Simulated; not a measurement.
## Stack of 1T-ZnBr2 under Ga2Se2, shifted by two thirds of the diagonal in a perpendicular field

What dipole does a perpendicular field induce in the stack of 1T-ZnBr2 under Ga2Se2, shifted by two thirds of the diagonal, and does the gap follow? A positive field points along +c.

Calculated with an electronic-structure code; plane-wave DFT, PBE-D3(BJ), built-in PAW.

Report form: the programs' logs are mostly left out.

## 1. Set-up

The cell holds 7 atoms: 2 Br, 1 Zn, 2 Se and 2 Ga. Its edges and angles: a = 3.568 Å, b = 3.568 Å, c = 52.046 Å, α = 90.0°, β = 90.0°, γ = 120.0°. Regions: layer 1: 1T-ZnBr2, 3 atoms (2 Br and 1 Zn); layer 2: Ga2Se2, 4 atoms (2 Se and 2 Ga). Vacuum lies along c.

## 2. Relaxation

The starting cell is a guess, so the in-plane lattice and the atoms are relaxed first, with the slab cut off from its images along the normal.

Contents of input.yaml:

```yaml
crystal:
  lattice:
    - [3.568297, 0.0, 0.0]
    - [-1.7841485, 3.0902358502, 0.0]
    - [0.0, 0.0, 52.0457377443]
  atoms:
    - { symbol: Br, position: [0.6666666667, 0.3333333333, 0.3986877869] }
    - { symbol: Zn, position: [0.0, 0.0, 0.4258430631] }
    - { symbol: Br, position: [0.3333333333, 0.6666666667, 0.4529983394] }
    - { symbol: Se, position: [0.0, 0.0, 0.5135220275] }
    - { symbol: Ga, position: [0.6666666667, 0.3333333333, 0.5339761998] }
    - { symbol: Ga, position: [0.6666666667, 0.3333333333, 0.5808580408] }
    - { symbol: Se, position: [0.0, 0.0, 0.6013122131] }
  periodic: [true, true, false]
kpoints:
  mp_grid: { grid: [12, 12, 1] }
hamiltonian:
  xc: pbe
  dispersion: d3bj
scf:
  occupations: { method: fermi_dirac, width: 0.05 }
  convergence: { dr2_threshold: 1.0e-09 }
relax:
  f_tol: 0.004
  max_steps: 90
  cell: {}
output:
  write_potential: true
  write_density: true
  volumetric_format: npy
```

On the command line:

```bash
dft run input.yaml --threads 4 --pin off --max-ram 6144MiB --backend cpu --events-out ev --progress --plain --runs-dir out
```

It took 4.8 min on 4 threads of Intel Xeon at 2.50GHz (Skylake/Cascade Lake), shared host; peak memory 1.4 GiB; 17 min of CPU time.

Relaxation path:

```
step  energy less that of the first step (eV)  largest force component (eV/Å)  volume (Å³)
   1                                   0.0000                          2.1021       573.90
   2                                  -0.8499                          0.4386       609.75
   3                                  -0.9217                          0.2070       636.42
   4                                  -0.9307                          0.0283       638.25
   5                                  -0.9309                          0.0060       637.58
   6                                  -0.9309                          0.0020       637.64
  7*                                  -0.9352                          0.0022       637.64
```

Relaxation steps marked * repeat the geometry before them on a plane-wave basis chosen anew for their cell, so energy and pressure can jump there.

Forces are held to the 6 operations that the run works with; a distortion that breaks them can't arise in this run.

```csv
cell as run,before,after,change
a (Å),3.568,3.761,+5.4 %
b (Å),3.568,3.761,+5.4 %
```

The atoms that moved most (Å, along periodic axes as changes of fractional coordinates times the final cell, across vacuum about the mean position):

```
atom     dx     dy      dz  length
 Se7  0.000  0.000   0.235   0.235
 Br1  0.000  0.000  -0.221   0.221
 Zn2  0.000  0.000  -0.149   0.149
 Ga6  0.000  0.000   0.114   0.114
 Ga5  0.000  0.000   0.110   0.110
 Br3  0.000  0.000  -0.082   0.082
 Se4  0.000  0.000  -0.007   0.007
```

This step gave:

| Quantity | Value |
| --- | --- |
| gap on the k-mesh | 1.941 eV |

The lattice constant a goes from 3.568 to 3.761 Å.

## 3. Single point, field 0, start network

A sawtooth potential applies the field, turning back in the middle of the vacuum. With the dipole correction the typed value is the field outside the slab. The induced dipole is small, so the SCF threshold is tight.

The cell differs from the one that the last finished run ended in (c 52.046 → 29.002 Å).

Contents of input.yaml:

```yaml
crystal:
  lattice:
    - [3.7612177692, 0.0, 0.0]
    - [-1.8806088846, 3.2573101373, 0.0]
    - [0.0, 0.0, 29.00211936]
  atoms:
    - { symbol: Br, position: [0.6666666667, 0.3333333333, 0.3103221488] }
    - { symbol: Zn, position: [0.0, 0.0, 0.3615595937] }
    - { symbol: Br, position: [0.3333333333, 0.6666666667, 0.412609313] }
    - { symbol: Se, position: [0.0, 0.0, 0.5237792062] }
    - { symbol: Ga, position: [0.6666666667, 0.3333333333, 0.5645340025] }
    - { symbol: Ga, position: [0.6666666667, 0.3333333333, 0.648803506] }
    - { symbol: Se, position: [0.0, 0.0, 0.6896778512] }
kpoints:
  mp_grid: { grid: [18, 18, 1] }
  band_path:
    path: [[0, 0, 0], [0.5, 0, 0], [0.33333333, 0.33333333, 0], [0, 0, 0]]
    npoints: 16
hamiltonian:
  xc: pbe
  dispersion: d3bj
scf:
  occupations: { method: fermi_dirac, width: 0.02585 }
  convergence: { dr2_threshold: 1.0e-10 }
efield:
  axis: 3
  dipole_correction: true
  ramp_position: 0.97
  ramp_width: 0.06
  amplitude: 0
output:
  dos: { projected: true, e_range: [-6, 5] }
  write_potential: true
  write_density: true
  volumetric_format: npy
  elf: true
```

Wall time 70 s (4 threads); peak memory 1.2 GiB.

This step gave:

```yaml
gap_on_the_k_mesh: 1.944 eV
dipole_along_the_normal: -0.005246 e·Å
gap_along_the_path: 1.941 eV
smallest_direct_gap_along_the_path: 2.038 eV
step_between_the_vacuum_levels: 0.07745 eV
ionisation_energy_upper_face: 5.774 eV
electron_affinity_upper_face: 3.833 eV
ionisation_energy_lower_face: 5.697 eV
gap_the_smaller_of_path_and_mesh: 1.941 eV
```

Running mean over a fixed 2.8 Å (it still follows the layers) of the planar mean; the ramp of the sawtooth is left out. Electron's electrostatic potential energy less the Fermi level against z:

| z (Å) | electron's electrostatic potential energy less the Fermi level (eV) |
| --- | --- |
| 4 | 4.68 |
| 5 | 4.68 |
| 6 | 4.65 |
| 7 | 3.93 |
| 8 | -0.678 |
| 9 | -4.26 |
| 10 | -6.41 |
| 11 | -6.44 |
| 12 | -4.20 |
| 13 | -1.02 |
| 14 | 0.828 |
| 15 | -2.38 |
| 16 | -3.99 |
| 17 | -2.47 |
| 18 | -2.25 |
| 19 | -3.70 |
| 20 | -2.94 |
| 21 | 0.857 |
| 22 | 3.91 |
| 23 | 4.72 |
| 24 | 4.76 |
| 25 | 4.76 |

The density of states has structure finer than the step of the table below, so its rows give means over 0.25 eV, whole bins alone (the curve runs from -6 to 2.9 eV). Peaks (eV: height): -5.920: 4.75, -4.370: 8.29, -3.960: 9.86, -3.050: 11.7, -2.800: 16.5, -2.550: 32.2, 1.940: 8.73.

Table of density of states by energy, zero at the Fermi level of the run, which the smearing sets inside the gap; means over each step:

| energy (eV) | density of states (states/eV a cell) |
| --- | --- |
| -5.75 | 0.875 |
| -5.50 | 2.02 |
| -5.25 | 2.60 |
| -5.00 | 1.87 |
| -4.75 | 2.53 |
| -4.50 | 4.15 |
| -4.25 | 5.54 |
| -4.00 | 6.46 |
| -3.75 | 4.30 |
| -3.50 | 4.62 |
| -3.25 | 6.96 |
| -3.00 | 8.10 |
| -2.75 | 9.51 |
| -2.50 | 11.4 |
| -2.25 | 3.65 |
| -2.00 | 2.50 |
| -1.75 | 2.10 |
| -1.50 | 1.32 |
| -1.25 | 1.13 |
| -1.00 | 1.03 |
| -0.75 | 0 |
| -0.50 | 0 |
| -0.25 | 0 |
| 0.00 | 0 |
| 0.25 | 0 |
| 0.50 | 0 |
| 0.75 | 0 |
| 1.00 | 0.213 |
| 1.25 | 1.39 |
| 1.50 | 3.71 |
| 1.75 | 5.12 |
| 2.00 | 6.63 |
| 2.25 | 4.49 |
| 2.50 | 1.81 |
| 2.75 | 0.209 |

Projected DOS per atom over height of the atomic layer and energy from the Fermi level. Layers: Br Zn Br Se Ga Ga Se from below.

Ten even steps from '_' (0.00 states/eV) to '@' (2.65 states/eV), each cell a mean:
```
______________
______::----::
..++..::----::
__::__..::::..
______________
______________
______________
______________
______________
______..____..
______..____..
______::....::
______--....--
%%__%%**::..##
@@__%%++....++
==__====....==
++__++::....::
++__++--::::--
--__--::......
::__::________
--__--________
....::________
```
Columns: height of the atomic layer (Å) from 9 to 20.0 (not evenly spaced); rows upwards: energy from the Fermi level (eV) from -5.96 to 2.86.

Electronic bands along the path, in eV, zero at the Fermi level of the run, which the smearing sets inside the gap:

```csv
point,band 39,band 40,band 41,band 42,band 43,band 44,band 45,band 46
Γ,-1.59,-1.46,-1.46,-1.11,0.93,1.55,2.00,3.21
halfway,-2.45,-2.33,-2.13,-1.21,1.77,1.95,2.10,4.00
M,-2.69,-2.69,-2.53,-2.29,1.06,1.26,1.39,3.35
halfway,-2.99,-2.83,-2.52,-2.34,1.57,1.88,1.98,3.52
K,-2.96,-2.95,-2.60,-2.47,1.53,1.96,2.27,3.63
halfway,-2.90,-2.76,-2.56,-1.27,2.13,2.42,2.54,3.40
Γ,-1.59,-1.46,-1.46,-1.11,0.93,1.55,2.00,3.21
```

ELF in the ca plane at fractional y = 0.333, with atoms of Br and Ga within 0.2 Å of it. It is the smooth field of the valence electrons, not physical close to the nuclei.

Ten even steps from '0' (0.00) to '9' (0.89), each cell a mean:
```
78999852113454200124554323464323455432100000
89967973100110000001232112475311233210000000
99501885100000000000121001474100122100000000
99501785100000000000121001474100121000000000
99856984100110000001222112475211222100000000
78999852113443200023453223465322354421000000
35666421135776410156776432232234677654210000
00111111137888510267776531000125677776420000
00011111137898510267776531000125677776420000
24565321136787410256776532222234677664310000
```
Columns run along c (16.0 Å, from fractional 0.27 to 0.82 of the cell), rows up along a (3.8 Å). Atoms in or near the plane, at fractional coordinates: Br at (0.31, 0.67), Ga at (0.56, 0.67), Ga at (0.65, 0.67).

Electrostatic potential energy in the ca plane at fractional y = 0.333, with atoms of Br and Ga within 0.2 Å of it. With pseudopotentials it is smooth inside the atoms' cores, unlike the true potential.

Ten even steps from '0' (-36 eV) to '9' (6 eV), each cell a mean:
```
99999998766888999999999999987667898766788999
99999997200489999999999999975334687433478999
99999984000069999999999999863333575333368999
99999984000069999999999999863333575333368999
99999996100379999999999999974334687433478999
99999998755789999999999999987656898765788999
99999999988888888889999999888888999888888899
99999999999988888888999998778999999999887899
99999999999988888888999998778999999999877899
99999999999888888889999998888889999988888899
```
Columns run along c (16.0 Å, from fractional 0.19 to 0.74 of the cell; values clipped at the 3rd and 97th percentile), rows up along a (3.8 Å). Atoms in or near the plane, at fractional coordinates: Br at (0.31, 0.67), Ga at (0.56, 0.67), Ga at (0.65, 0.67).

Valence density in the ca plane at fractional y = 0.333, with atoms of Br and Ga within 0.2 Å of it. It is the smooth field of the valence electrons, not physical close to the nuclei.

Values in e/Å³, 6 rows by 16 columns, each cell a mean:
```
 0  0  0  0  0  0  0  1  0  0  0  0  0  0  1  0
 0  0  0  0  0  0  1  1  1  0  0  0  0  0 12  3
 0  0  0  0  0  0  1  1  0  0  0  0  0  0  7  2
 0  0  0  0  0  0  0  1  0  0  0  0  0  0  0  0
 0  0  0  0  0  0  0  0  0  0  0  0  0  0  0  0
 0  0  0  0  0  0  0  0  0  0  0  0  0  0  0  0
```
Columns run along c (16.0 Å, from fractional 0.06 to 0.61 of the cell), rows up along a (3.8 Å). Atoms in or near the plane, at fractional coordinates: Br at (0.31, 0.67), Ga at (0.56, 0.67).

The gap is 1.94 eV, with the valence edge 5.77 eV and the conduction edge 3.83 eV under the upper vacuum level.

## 4. Atoms held, field 0.1 V/Å

Edit input.yaml of step 3 so:

```diff
@@ -27,7 +27,6 @@
   dipole_correction: true
-  ramp_position: 0.97
-  ramp_width: 0.06
-  amplitude: 0
+  ramp_position: 0.9621
+  ramp_width: 0.0759
+  amplitude: 0.1
 output:
-  dos: { projected: true, e_range: [-6, 5] }
   write_potential: true
@@ -35,2 +34 @@
   volumetric_format: npy
-  elf: true
```

Run time: 82 s. Hardware: 4 threads; peak memory 1.2 GiB.

The dipole is 0.0717 e·Å, 0.0770 e·Å from its value without field, and the gap 1.901 eV.

## 5. Single point, field -0.1 V/Å

Edit input.yaml of step 4 so:

```diff
@@ -29,3 +29,3 @@
   ramp_width: 0.0759
-  amplitude: 0.1
+  amplitude: -0.1
 output:
```

The job ended after 75 s (4 threads; peak memory 1.2 GiB; 4.7 min of CPU time).

The dipole is -0.0822 e·Å, -0.0769 e·Å from its value without field, and the gap 1.967 eV.

## 6. Response, atoms held

This step: plane-wave DFT, PBE-D3(BJ), built-in PAW; response to a field along the normal, atoms held.

The dipoles give the slope, and the difference of two potentials shows where the field is screened.

Numbers from this step:

- equivalent conductor thickness p/(ε₀AE): 11.37 Å
- distance between the outer atoms: 11.00 Å

Table of dipole of the cell by applied field:

| applied field (V/Å) | dipole of the cell (e·Å) |
| --- | --- |
| -0.1000 | -0.0822 |
| 0.0000 | -0.00525 |
| 0.1000 | 0.0717 |

Local field over the applied field, running mean. From the potentials at -0.1 and 0.1 V/Å; running mean over 2.8 Å. The local field over applied field by z:

```csv
z (Å),local field over applied field
4.5,0.999
5.0,0.997
5.5,0.990
6.0,0.969
6.5,0.916
7.0,0.812
7.5,0.668
8.0,0.510
8.5,0.360
9.0,0.247
9.5,0.180
10.0,0.148
10.5,0.137
11.0,0.148
11.5,0.177
12.0,0.228
12.5,0.296
13.0,0.353
13.5,0.372
14.0,0.350
14.5,0.284
15.0,0.190
15.5,0.116
16.0,0.0795
16.5,0.0722
17.0,0.0884
17.5,0.105
18.0,0.0963
18.5,0.0760
19.0,0.0736
19.5,0.0991
20.0,0.168
20.5,0.295
21.0,0.456
21.5,0.621
22.0,0.774
22.5,0.890
23.0,0.954
23.5,0.983
24.0,0.994
24.5,0.998
```

Electrons, planar mean, per unit field. Induced electron density against z:

z (Å), induced electron density (e/Å³ per V/Å) and a bar from the least value:
```
      4.5    0.00000 ###############
      5.0    0.00001 ###############
      5.5    0.00003 ###############
      6.0    0.00011 ###############
      6.5    0.00034 ################
      7.0    0.00094 ###################
      7.5    0.00226 ########################
      8.0    0.00358 ##############################
      8.5    0.00208 ########################
      9.0    0.00088 ###################
      9.5   -0.00033 #############
     10.0   -0.00138 #########
     10.5    0.00004 ###############
     11.0    0.00139 #####################
     11.5    0.00025 ################
     12.0   -0.00085 ###########
     12.5   -0.00201 ######
     13.0   -0.00249 ####
     13.5   -0.00018 ##############
     14.0    0.00226 ########################
     14.5    0.00248 #########################
     15.0    0.00116 ####################
     15.5    0.00048 #################
     16.0   -0.00044 #############
     16.5   -0.00122 ##########
     17.0    0.00047 #################
     17.5    0.00020 ################
     18.0   -0.00067 ############
     18.5    0.00065 ##################
     19.0    0.00092 ###################
     19.5   -0.00028 ##############
     20.0   -0.00085 ###########
     20.5   -0.00190 #######
     21.0   -0.00351 
     21.5   -0.00255 ####
     22.0   -0.00120 ##########
     22.5   -0.00048 #############
     23.0   -0.00018 ##############
     23.5   -0.00006 ###############
     24.0   -0.00002 ###############
     24.5   -0.00001 ###############
```

The smaller of the gaps on the path and on the k-mesh, counted as 0 under 0.03 eV. Gap against applied field:

```
applied field (V/Å)  gap (eV)
            -0.1000      1.97
             0.0000      1.94
             0.1000      1.90
```

By hand: between -0.1 and 0.1 V/Å the dipole changes by 0.1539 e·Å, a slope of 0.7696 e·Å²/V. A perfect conductor of thickness t has p = ε₀AEt, so t = 180.95 × 0.7696 / 12.251 = 11.37 Å (e/ε₀ = 180.95 V·Å, A in Å²).

The induced dipole is that of a conductor 11.37 Å thick.

## 7. Results

```yaml
gap_without_field: 1.94 eV
ionisation_energy_upper_face: 5.77 eV
electron_affinity_upper_face: 3.83 eV
step_between_the_vacuum_levels: 0.0775 eV
equivalent_conductor_thickness_atoms_held: 11.4 Å
```

The induced dipole equals that of a perfect conductor 11.37 Å thick, while the outer atoms lie 11.00 Å apart; an out-of-plane ε follows only once a thickness t is chosen, by 1 − 1/ε = 11.37 Å / t. The two faces differ: the vacuum level above lies 0.08 eV higher than the one below. The gap goes from 1.94 eV to 1.97 eV at -0.1 V/Å. Semilocal functionals give gaps that are too small, and excitons are not included. Spin-orbit coupling is left out.

[Logs are printed without paths, hosts, clocks, repeated set-up lines and the standing remarks that a program may print on its own settings, such as how far it seeks lower states.]

[Hosts, paths, dates, database ids (printed as entryN), source tags and the programs' standing remarks are cut or masked in the printed files.]

[Maps of the electrostatic potential energy from the program leave out the sawtooth potential of an applied field or a dipole correction, so their vacuum need not be flat; planar profiles and work functions include it.]
